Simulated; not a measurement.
**CO on Pd(111): change of the work function**

Aim: the work function of Pd(111) at several coverages of CO (fcc site), and the dipole that each adsorbate carries.

Calculated with an electronic-structure code; plane-wave DFT, PBE-D3(BJ), built-in PAW.

### 1. Set-up

The cell holds 4 atoms: 4 Pd. Its edges and angles: a = 2.751 Å, b = 2.751 Å, c = 24.738 Å, α = 90.0°, β = 90.0°, γ = 60.0°. Vacuum lies along c.

### 2. The clean slab

The bare slab comes first, as the zero from which every change is counted. The two lowest layers are held at bulk places and the upper ones relax. The dipole correction removes the false field that a one-sided slab makes across the periodic vacuum, so each face gets a flat vacuum level of its own.

Input file input.yaml:

```yaml
crystal:
  lattice:
    - [2.7506453788, 0.0, 0.0]
    - [1.3753226894, 2.3821287749, 0.0]
    - [0.0, 0.0, 24.7376776414]
  atoms:
    - { symbol: Pd, position: [0.0, 0.0, 0.3638174986] }
    - { symbol: Pd, position: [0.3333333333, 0.3333333333, 0.4546058329] }
    - { symbol: Pd, position: [0.6666666667, 0.6666666667, 0.5453941671] }
    - { symbol: Pd, position: [0.0, 0.0, 0.6361825014] }
kpoints:
  mp_grid: { grid: [12, 12, 1] }
hamiltonian:
  xc: pbe
  dispersion: d3bj
scf:
  occupations: { method: fermi_dirac, width: 0.1 }
  convergence: { dr2_threshold: 1.0e-08 }
efield:
  axis: 3
  dipole_correction: true
  ramp_position: 0.97
  ramp_width: 0.06
relax:
  f_tol: 0.02
  max_steps: 60
  constraints: [{ sites: [0, 1] }]
output:
  write_potential: true
  write_density: true
  volumetric_format: npy
```

The run is started by

```console
$ dft run input.yaml --threads 4 --pin off --max-ram 12288MiB --backend cpu --events-out ev --progress --plain --runs-dir out
```

Numbers of over 12 decimals in the logs are rounded to 6 here.

The log of the run:

```text
Engine: dft, aarch64-unknown-linux-gnu
Pseudopotentials: kind: paw
Pseudopotential: Pd, paw, valence charge 18, recommended cutoff 420 eV (normal), Pd.paw
Functional definition: PBE
  parameter kappa = 0.804
  parameter beta = 0.066725
  exchange = pbe_x(kappa = kappa, mu = beta*pi^2/3)
  correlation = pbe_c(beta = beta)
Crystal: 4 atoms, lattice volume = 162.091 Å³
Basis set: ecut = 420 eV, 3173 PW (Γ), exchange–correlation on 40×40×360 points (8 copies of the dense FFT grid, shifted against one another)
Bands: 44, of which v1, the nominal top of the filled ones, is band 36 counted from 1 (35 counted from 0)
Symmetry: 6 space group operations
k-points: 19 of 144 (time reversal used)
Non-local potential: Pd, projectors of the file, l = 0: 2, l = 1: 2, l = 2: 2, l = 3: 1
PAW form: soft (Blöchl's): semilocal exchange-correlation on the pseudo side does not see the compensation charge
PAW one-centre angular grid: Pd, 590 points (default); XC on 64 Gauss nodes
Initial density: superposition of atomic densities (neutral atoms: chi_scale 0, normalization atom), corrected by the library's trained network
Initial wavefunctions: pseudopotential atomic-orbital guess
Functional: x = pbe(κ = 0.804, μ = 0.219515), c = pbe(β = 0.066725)
SCF iter   1: F=—  HF=-27892.457622 eV  |F-HF|=—  |Δ(HF+E_count)|=         —  Δρ=1.07e-2  dr2=1.28e0  ethr=1.77e-3  p=0.000 e·Å  D=6.33e-14 V/Å  ΔV_dip=-0.00 eV  dr2_dipole=3.98e-8  V_vac-E_F(+/−)=4.91/4.91 eV  ⟨swp⟩=8.8  Hψ=3801  notcnv=0  defer=5
efield: sawtooth ramp at fractional position 0.9700 (set: `efield.ramp_position`, or a place that a band, a saddle search or an elastic batch's reference lends), width 0.0600; the density the first Hamiltonian is built on has a dipole p = 0.000 e·Å; the dipole correction subtracts the counter field D = 6.33e-14 V/Å, which shifts the + side's vacuum level by -0.00 eV against the − side's; the planar-averaged density in the ramp window peaks in size at 1.0e-5 e/Å³
preconditioner: auto → LDOS  [metal: Δε(μ)=0.013 eV  Ē_g=7.392 eV  σ=0.100 eV  W_gap=0.03  n_scr=18 (ndim 8)  ℏωp=18.4 eV  f_vac=0.591  D(μ)=8.60/eV (n_scr^D=102)  β→1.0]
SCF iter   2: F=—  HF=-27892.436049 eV  |F-HF|=—  |Δ(HF+E_count)|=   2.16e-2  Δρ=7.31e-3  dr2=1.75e-1  ethr=1.77e-3  p=0.000 e·Å  D=1.46e-6 V/Å  ΔV_dip=-0.00 eV  dr2_dipole=8.38e-8  V_vac-E_F(+/−)=5.24/5.24 eV  ⟨swp⟩=2.3  Hψ=1056  notcnv=0  defer=19
SCF iter   3: F=—  HF=-27892.428324 eV  |F-HF|=—  |Δ(HF+E_count)|=   7.72e-3  Δρ=2.98e-3  dr2=1.13e-1  ethr=2.44e-4  p=-0.000 e·Å  D=-3.11e-6 V/Å  ΔV_dip=0.00 eV  dr2_dipole=6.94e-8  V_vac-E_F(+/−)=5.17/5.17 eV  ⟨swp⟩=2.2  Hψ=1106  notcnv=0  defer=23
SCF iter   4: F=—  HF=-27892.425195 eV  |F-HF|=—  |Δ(HF+E_count)|=   3.13e-3  Δρ=6.69e-4  dr2=1.33e-3  ethr=1.57e-4  p=-0.000 e·Å  D=-9.09e-6 V/Å  ΔV_dip=0.00 eV  dr2_dipole=1.18e-8  V_vac-E_F(+/−)=5.25/5.25 eV  ⟨swp⟩=1.6  Hψ=832  notcnv=0  defer=23
SCF iter   5: F=—  HF=-27892.425635 eV  |F-HF|=—  |Δ(HF+E_count)|=   4.40e-4  Δρ=1.74e-4  dr2=5.12e-5  ethr=1.85e-6  p=-0.000 e·Å  D=-1.19e-6 V/Å  ΔV_dip=0.00 eV  dr2_dipole=2.19e-10  V_vac-E_F(+/−)=5.25/5.25 eV  ⟨swp⟩=2.1  Hψ=1258  notcnv=0  defer=23
SCF iter   6: F=—  HF=-27892.425682 eV  |F-HF|=—  |Δ(HF+E_count)|=   4.68e-5  Δρ=4.92e-5  dr2=8.06e-6  ethr=7.11e-8  p=-0.000 e·Å  D=-9.58e-7 V/Å  ΔV_dip=0.00 eV  dr2_dipole=4.40e-11  V_vac-E_F(+/−)=5.24/5.24 eV  ⟨swp⟩=2.4  Hψ=1396  notcnv=0  defer=23
SCF iter   7: F=—  HF=-27892.425688 eV  |F-HF|=—  |Δ(HF+E_count)|=   6.22e-6  Δρ=1.81e-5  dr2=4.03e-7  ethr=1.12e-8  p=-0.000 e·Å  D=-6.40e-7 V/Å  ΔV_dip=0.00 eV  dr2_dipole=5.42e-12  V_vac-E_F(+/−)=5.24/5.24 eV  ⟨swp⟩=3.2  Hψ=1490  notcnv=0  defer=20
SCF iter   8: F=—  HF=-27892.425690 eV  |F-HF|=—  |Δ(HF+E_count)|=   1.67e-6  Δρ=6.07e-6  dr2=5.45e-8  ethr=5.59e-10  p=-0.000 e·Å  D=-2.91e-7 V/Å  ΔV_dip=0.00 eV  dr2_dipole=1.87e-13  V_vac-E_F(+/−)=5.24/5.24 eV  ⟨swp⟩=2.6  Hψ=1481  notcnv=0  defer=20
SCF iter   9: F=-27892.425690 eV  HF=-27892.425690 eV  |F-HF|=1.11e-8  |Δ(HF+E_count)|=   2.60e-7  Δρ=1.39e-6  dr2=5.22e-9  ethr=1.39e-11  p=-0.000 e·Å  D=-1.16e-7 V/Å  ΔV_dip=0.00 eV  dr2_dipole=3.34e-13  V_vac-E_F(+/−)=5.24/5.24 eV  ⟨swp⟩=9.9  Hψ=5842  notcnv=0
SCF 1 converged in 9 iterations: F = -27892.425690 eV  dr2 = 5.22e-9
  greatest PAW one-centre occupation: 0.999 electrons in one spin orbital (limit 2), on the Pd atom at site 3 (counted from 0), in its partial waves of l = 0
relax step   1: F+E_penalty+E_count = -27892.42569001 eV  Δ(F+E_penalty+E_count) = +0.000e0 eV  max|allowed force component| = 1.570e-1 eV/Å  Δτ_max = 0.0000 Å  (9 SCF iters, accepted)
Initial density: handed on by an earlier stage of this run
Initial wavefunctions: those handed on with the density
iter 1 solved again at ethr=4.85e-5 eV; its pass at ethr=3.10e-3 eV (dr2=3.49e-2 eV) is discarded
SCF iter   1: F=—  HF=-27892.428745 eV  |F-HF|=—  |Δ(HF+E_count)|=         —  Δρ=2.47e-3  dr2=3.73e-2  ethr=4.85e-5  p=-0.000 e·Å  D=-2.69e-7 V/Å  ΔV_dip=0.00 eV  dr2_dipole=9.30e-3  V_vac-E_F(+/−)=5.25/5.25 eV  ⟨swp⟩=1.6  Hψ=2439  notcnv=0  defer=23
efield: sawtooth ramp at fractional position 0.9700 (set: `efield.ramp_position`, or a place that a band, a saddle search or an elastic batch's reference lends), width 0.0600; the density the first Hamiltonian is built on has a dipole p = -0.000 e·Å; the dipole correction subtracts the counter field D = -2.69e-7 V/Å, which shifts the + side's vacuum level by +0.00 eV against the − side's; the planar-averaged density in the ramp window peaks in size at 2.8e-6 e/Å³
preconditioner: auto → LDOS  [metal: Δε(μ)=0.006 eV  Ē_g=7.496 eV  σ=0.100 eV  W_gap=0.02  n_scr=18 (ndim 8)  ℏωp=18.4 eV  f_vac=0.590  D(μ)=8.72/eV (n_scr^D=102)  β→1.0]
SCF iter   2: F=—  HF=-27892.430183 eV  |F-HF|=—  |Δ(HF+E_count)|=   1.44e-3  Δρ=1.87e-3  dr2=1.78e-2  ethr=4.85e-5  p=0.002 e·Å  D=2.30e-3 V/Å  ΔV_dip=-0.06 eV  dr2_dipole=2.48e-3  V_vac-E_F(+/−)=5.18/5.24 eV  ⟨swp⟩=2.1  Hψ=1272  notcnv=0  defer=23
SCF iter   3: F=—  HF=-27892.427041 eV  |F-HF|=—  |Δ(HF+E_count)|=   3.14e-3  Δρ=3.94e-4  dr2=2.96e-3  ethr=2.47e-5  p=0.000 e·Å  D=2.84e-4 V/Å  ΔV_dip=-0.01 eV  dr2_dipole=1.20e-3  V_vac-E_F(+/−)=5.23/5.24 eV  ⟨swp⟩=2.0  Hψ=1208  notcnv=0  defer=23
SCF iter   4: F=—  HF=-27892.426997 eV  |F-HF|=—  |Δ(HF+E_count)|=   4.38e-5  Δρ=3.26e-4  dr2=2.98e-4  ethr=4.11e-6  p=-0.000 e·Å  D=-4.71e-4 V/Å  ΔV_dip=0.01 eV  dr2_dipole=2.21e-5  V_vac-E_F(+/−)=5.25/5.24 eV  ⟨swp⟩=2.0  Hψ=1092  notcnv=0  defer=23
SCF iter   5: F=—  HF=-27892.426934 eV  |F-HF|=—  |Δ(HF+E_count)|=   6.33e-5  Δρ=7.43e-5  dr2=2.80e-5  ethr=4.13e-7  p=-0.000 e·Å  D=-5.12e-4 V/Å  ΔV_dip=0.01 eV  dr2_dipole=3.02e-6  V_vac-E_F(+/−)=5.25/5.24 eV  ⟨swp⟩=2.1  Hψ=1236  notcnv=0  defer=23
SCF iter   6: F=—  HF=-27892.426947 eV  |F-HF|=—  |Δ(HF+E_count)|=   1.37e-5  Δρ=3.74e-5  dr2=4.95e-6  ethr=3.89e-8  p=-0.000 e·Å  D=-5.54e-4 V/Å  ΔV_dip=0.01 eV  dr2_dipole=5.12e-9  V_vac-E_F(+/−)=5.25/5.24 eV  ⟨swp⟩=2.2  Hψ=1198  notcnv=0  defer=23
SCF iter   7: F=—  HF=-27892.426948 eV  |F-HF|=—  |Δ(HF+E_count)|=   9.09e-7  Δρ=1.67e-5  dr2=2.15e-6  ethr=6.87e-9  p=-0.000 e·Å  D=-5.38e-4 V/Å  ΔV_dip=0.01 eV  dr2_dipole=1.74e-8  V_vac-E_F(+/−)=5.25/5.24 eV  ⟨swp⟩=1.5  Hψ=959  notcnv=0  defer=23
SCF iter   8: F=—  HF=-27892.426948 eV  |F-HF|=—  |Δ(HF+E_count)|=   9.71e-8  Δρ=8.28e-6  dr2=5.51e-7  ethr=2.99e-9  p=-0.000 e·Å  D=-5.28e-4 V/Å  ΔV_dip=0.01 eV  dr2_dipole=1.65e-9  V_vac-E_F(+/−)=5.25/5.24 eV  ⟨swp⟩=1.2  Hψ=840  notcnv=0  defer=23
SCF iter   9: F=—  HF=-27892.426948 eV  |F-HF|=—  |Δ(HF+E_count)|=   1.26e-7  Δρ=2.26e-6  dr2=1.93e-8  ethr=7.66e-10  p=-0.000 e·Å  D=-5.30e-4 V/Å  ΔV_dip=0.01 eV  dr2_dipole=5.31e-10  V_vac-E_F(+/−)=5.25/5.24 eV  ⟨swp⟩=1.2  Hψ=864  notcnv=0  defer=23
SCF iter  10: F=-27892.426948 eV  HF=-27892.426948 eV  |F-HF|=4.57e-9  |Δ(HF+E_count)|=   2.56e-8  Δρ=7.53e-7  dr2=1.90e-9  ethr=1.39e-11  p=-0.000 e·Å  D=-5.32e-4 V/Å  ΔV_dip=0.01 eV  dr2_dipole=4.34e-11  V_vac-E_F(+/−)=5.25/5.24 eV  ⟨swp⟩=9.3  Hψ=5423  notcnv=0
SCF 2 converged in 10 iterations: F = -27892.426948 eV  dr2 = 1.90e-9
  greatest PAW one-centre occupation: 0.999 electrons in one spin orbital (limit 2), on the Pd atom at site 0 (counted from 0), in its partial waves of l = 0
relax step   2: F+E_penalty+E_count = -27892.42694848 eV  Δ(F+E_penalty+E_count) = -1.258e-3 eV  max|allowed force component| = 8.578e-2 eV/Å  Δτ_max = 0.0336 Å  (10 SCF iters, accepted)
SCF iter   1: F=—  HF=-27892.427720 eV  |F-HF|=—  |Δ(HF+E_count)|=         —  Δρ=9.42e-4  dr2=6.34e-3  ethr=6.67e-5  p=-0.000 e·Å  D=-5.32e-4 V/Å  ΔV_dip=0.01 eV  dr2_dipole=1.70e-3  V_vac-E_F(+/−)=5.25/5.24 eV  ⟨swp⟩=2.2  Hψ=1535  notcnv=0  defer=23
efield: sawtooth ramp at fractional position 0.9700 (set: `efield.ramp_position`, or a place that a band, a saddle search or an elastic batch's reference lends), width 0.0600; the density the first Hamiltonian is built on has a dipole p = -0.000 e·Å; the dipole correction subtracts the counter field D = -5.32e-4 V/Å, which shifts the + side's vacuum level by +0.01 eV against the − side's; the planar-averaged density in the ramp window peaks in size at 1.7e-6 e/Å³
preconditioner: auto → LDOS  [metal: Δε(μ)=0.008 eV  Ē_g=7.521 eV  σ=0.100 eV  W_gap=0.02  n_scr=18 (ndim 8)  ℏωp=18.4 eV  f_vac=0.591  D(μ)=8.74/eV (n_scr^D=102)  β→1.0]
SCF iter   2: F=—  HF=-27892.427872 eV  |F-HF|=—  |Δ(HF+E_count)|=   1.52e-4  Δρ=6.76e-4  dr2=2.40e-3  ethr=8.81e-6  p=-0.001 e·Å  D=-1.33e-3 V/Å  ΔV_dip=0.03 eV  dr2_dipole=3.40e-4  V_vac-E_F(+/−)=5.27/5.24 eV  ⟨swp⟩=2.0  Hψ=1371  notcnv=0  defer=23
SCF iter   3: F=—  HF=-27892.427478 eV  |F-HF|=—  |Δ(HF+E_count)|=   3.94e-4  Δρ=1.47e-4  dr2=4.22e-4  ethr=3.33e-6  p=-0.001 e·Å  D=-6.10e-4 V/Å  ΔV_dip=0.02 eV  dr2_dipole=1.64e-4  V_vac-E_F(+/−)=5.26/5.24 eV  ⟨swp⟩=2.0  Hψ=1162  notcnv=0  defer=23
SCF iter   4: F=—  HF=-27892.427476 eV  |F-HF|=—  |Δ(HF+E_count)|=   2.69e-6  Δρ=1.16e-4  dr2=5.00e-5  ethr=5.86e-7  p=-0.000 e·Å  D=-3.61e-4 V/Å  ΔV_dip=0.01 eV  dr2_dipole=7.29e-6  V_vac-E_F(+/−)=5.25/5.24 eV  ⟨swp⟩=2.1  Hψ=1057  notcnv=0  defer=23
SCF iter   5: F=—  HF=-27892.427463 eV  |F-HF|=—  |Δ(HF+E_count)|=   1.27e-5  Δρ=3.26e-5  dr2=6.45e-6  ethr=6.94e-8  p=-0.000 e·Å  D=-3.33e-4 V/Å  ΔV_dip=0.01 eV  dr2_dipole=6.09e-7  V_vac-E_F(+/−)=5.25/5.24 eV  ⟨swp⟩=2.1  Hψ=1187  notcnv=0  defer=23
SCF iter   6: F=—  HF=-27892.427466 eV  |F-HF|=—  |Δ(HF+E_count)|=   2.81e-6  Δρ=1.61e-5  dr2=1.05e-6  ethr=8.96e-9  p=-0.000 e·Å  D=-3.19e-4 V/Å  ΔV_dip=0.01 eV  dr2_dipole=4.38e-9  V_vac-E_F(+/−)=5.25/5.24 eV  ⟨swp⟩=2.2  Hψ=1175  notcnv=0  defer=23
SCF iter   7: F=—  HF=-27892.427466 eV  |F-HF|=—  |Δ(HF+E_count)|=   2.08e-7  Δρ=7.24e-6  dr2=4.27e-7  ethr=1.46e-9  p=-0.000 e·Å  D=-3.29e-4 V/Å  ΔV_dip=0.01 eV  dr2_dipole=8.59e-9  V_vac-E_F(+/−)=5.25/5.24 eV  ⟨swp⟩=1.7  Hψ=925  notcnv=0  defer=23
SCF iter   8: F=—  HF=-27892.427466 eV  |F-HF|=—  |Δ(HF+E_count)|=   2.44e-8  Δρ=3.60e-6  dr2=8.26e-8  ethr=5.92e-10  p=-0.000 e·Å  D=-3.34e-4 V/Å  ΔV_dip=0.01 eV  dr2_dipole=3.74e-11  V_vac-E_F(+/−)=5.25/5.24 eV  ⟨swp⟩=1.6  Hψ=934  notcnv=0  defer=23
SCF iter   9: F=-27892.427466 eV  HF=-27892.427466 eV  |F-HF|=1.03e-8  |Δ(HF+E_count)|=   4.01e-8  Δρ=9.34e-7  dr2=2.87e-9  ethr=1.39e-11  p=-0.000 e·Å  D=-3.33e-4 V/Å  ΔV_dip=0.01 eV  dr2_dipole=1.86e-14  V_vac-E_F(+/−)=5.25/5.24 eV  ⟨swp⟩=8.2  Hψ=5484  notcnv=0
SCF 3 converged in 9 iterations: F = -27892.427466 eV  dr2 = 2.87e-9
relax step   3: F+E_penalty+E_count = -27892.42746588 eV  Δ(F+E_penalty+E_count) = -5.174e-4 eV  max|allowed force component| = 3.192e-3 eV/Å  Δτ_max = 0.0120 Å  (9 SCF iters, accepted)
NSCF: frozen V_eff on 19 k-points
the band table was solved once a step of the walk had ended and its energy, with any forces and stress, was formed, with the checks that follow a solve (4518 applications of the Hamiltonian). They found nothing against the state; the energy, forces and stress were not computed again (output.eigenvalues in the input reference)
WARN: The input density's exchange-correlation potential varies sharply where the density is thin. Do not read a vacuum level from v_tot or v_xc, or from such a field of the output density. On a cell that repeats whose density bears no net charge and no dipole along the vacuum's axis use v_es (v_loc + v_h of the components); under efield.dipole_correction with no amplitude use v_es + v_field, which holds any external [...]
SCF converged after 9 iterations
Free energy (F): -27892.427466 eV
Harris-Foulkes:  -27892.427466 eV  (|F-HF|=1.03e-8)
Internal energy: -27892.150837 eV  (E = F + TS)
E sigma→0 (E₀):  -27892.289151 eV
Entropy (-TS):   -0.276629 eV (-69.157 meV/atom)
Fermi energy:    3.880588 eV
Dipole field:    D = -0.000332 V/Å  (p = -0.000298 e·Å, saw-weighted, corrected)
Work function:   Φ+ = 5.2489 eV   Φ− = 5.2407 eV
Levels:          The Fermi level and band energies are counted from a zero that moves with the ramp; work functions are not
--- Per-component energies (eV) ---
  E_band       = -1678.178192
  E_kinetic    = 2054.328170
  E_local      = -129482.094681  (includes V_loc(G=0)·N_el)
  E_nonlocal   = 869.662950
  E_hartree    = 63521.571013
  E_xc         = -673.198472
  E_vxc        = -844.330522  (∫ρ·V_xc dr)
  E_paw        = -15001.646041  (= ΣΔE_a)
  E_vpaw       = -1318.883458  (= ΣTr[D̂ρ^β])
  E_aug_tail   = 0.000892  (compensation charges beyond the density's cutoff)
  E_efield     = 0.000000  (sawtooth field / dipole correction)
  E_vefield    = 0.000111  (∫n·V_field dr)
  E_ewald      = 50821.224235
  E_disp       = -1.998903  (pairwise vdW)
  E_smearing   = -0.276629  (= −TS)
  E_closure    = -0.000000  (closes the sum)
  Σ components = -27892.427466   (vs F -27892.427466, Δ=0.00e0)
--- Forces (eV/Å), atoms counted from 1 ---
  atom   1  Pd    -0.00000000    -0.00000000    -0.13975715
  atom   2  Pd     0.00000000    -0.00000000     0.13937682
  atom   3  Pd     0.00000000     0.00000000    -0.00278149
  atom   4  Pd     0.00000000     0.00000000     0.00319209
  max |Σ_I F_I| component: 3.03e-5 eV/Å
--- Band table (eV; the first three rows and the last of 19) ---
  k-point 0: bands = [... 32 lower, 2.6671, 2.9269, 2.9269, 3.4562, 3.4562, 3.7947, 3.7947, 4.3020, ... 4 higher]
  k-point 1: bands = [... 32 lower, 2.5938, 2.9389, 2.9554, 3.1161, 3.4525, 3.5443, 3.8032, 4.9005, ... 4 higher]
  k-point 2: bands = [... 32 lower, 2.5088, 2.5168, 2.8933, 2.9336, 3.4397, 3.8228, 4.0384, 5.8644, ... 4 higher]
  k-point 18: bands = [... 32 lower, 3.3408, 3.5992, 3.6363, 3.6413, 10.1678, 10.3625, 10.3661, 11.1030, ... 4 higher]
--- Relaxed structure (3 steps of the walk, 3 accepted, 0 SCFs on fresh bases) ---
  F+E_penalty+E_count = -27892.42746588 eV   max|allowed force component| = 3.192e-3 eV/Å
  atoms:
    - { symbol: Pd, position: [0.0, 0.0, 0.3638174986] }
    - { symbol: Pd, position: [0.333333, 0.333333, 0.454606] }
    - { symbol: Pd, position: [0.666667, 0.666667, 0.545268] }
    - { symbol: Pd, position: [0, 0, 0.637056] }
```

Run time: 9.4 s. Hardware: 4 threads of Arm Neoverse V2, shared host; peak memory 0.48 GiB.

The steps of the relaxation:

| step | energy less that of the first step (eV) | largest force component (eV/Å) |
| --- | --- | --- |
| 1 | 0.0000 | 0.1570 |
| 2 | -0.0013 | 0.0858 |
| 3 | -0.0018 | 0.0032 |

The run keeps the 6 symmetry operations that it works with, so distortions that break them were not tested.

The atoms that moved most (Å):

| atom | dx | dy | dz | length |
| --- | --- | --- | --- | --- |
| Pd4 | 0.000 | 0.000 | 0.022 | 0.022 |

The relaxed structure:

```xyz
4
Lattice="2.7506 0.0000 0.0000 1.3753 2.3821 0.0000 0.0000 0.0000 24.7377" Properties=species:S:1:pos:R:3
Pd    0.0000    0.0000    9.0000
Pd    1.3753    0.7940   11.2459
Pd    2.7506    1.5881   13.4887
Pd    0.0000    0.0000   15.7593
```

This step gave:

```yaml
energy_at_zero_smearing: -27892.2892 eV
work_function_upper_face: 5.249 eV
dipole_along_the_normal: -2.98e-4 e·Å
```

Running mean over 2.246 Å of the planar mean; the ramp of the sawtooth is left out. Table of electron's electrostatic potential energy less the Fermi level by z:

| z (Å) | electron's electrostatic potential energy less the Fermi level (eV) |
| --- | --- |
| 3.5 | 5.24 |
| 4.0 | 5.24 |
| 4.5 | 5.24 |
| 5.0 | 5.24 |
| 5.5 | 5.23 |
| 6.0 | 5.19 |
| 6.5 | 5.03 |
| 7.0 | 4.40 |
| 7.5 | 1.78 |
| 8.0 | -3.11 |
| 8.5 | -7.04 |
| 9.0 | -8.25 |
| 9.5 | -8.44 |
| 10.0 | -8.50 |
| 10.5 | -8.54 |
| 11.0 | -8.60 |
| 11.5 | -8.65 |
| 12.0 | -8.67 |
| 12.5 | -8.68 |
| 13.0 | -8.66 |
| 13.5 | -8.60 |
| 14.0 | -8.43 |
| 14.5 | -8.25 |
| 15.0 | -8.27 |
| 15.5 | -8.32 |
| 16.0 | -7.90 |
| 16.5 | -5.48 |
| 17.0 | -0.603 |
| 17.5 | 3.40 |
| 18.0 | 4.82 |
| 18.5 | 5.14 |
| 19.0 | 5.22 |
| 19.5 | 5.24 |
| 20.0 | 5.25 |
| 20.5 | 5.25 |
| 21.0 | 5.25 |
| 21.5 | 5.25 |

The relaxation took 3 steps and lowered the energy by 0.0018 eV; the largest force on the free atoms ends at 0.0032 eV/Å.

The work function of the upper face is 5.25 eV.

(Part 1 of 5 ends here.)

[Logs are printed without paths, hosts, clocks, repeated set-up lines and the standing remarks that a program may print on its own settings, such as how far it seeks lower states.]

[Hosts, paths, dates, database ids (printed as entryN), source tags and the programs' standing remarks are cut or masked in the printed files.]

[Maps of the electrostatic potential energy from the program leave out the sawtooth potential of an applied field or a dipole correction, so their vacuum need not be flat; planar profiles and work functions include it.]
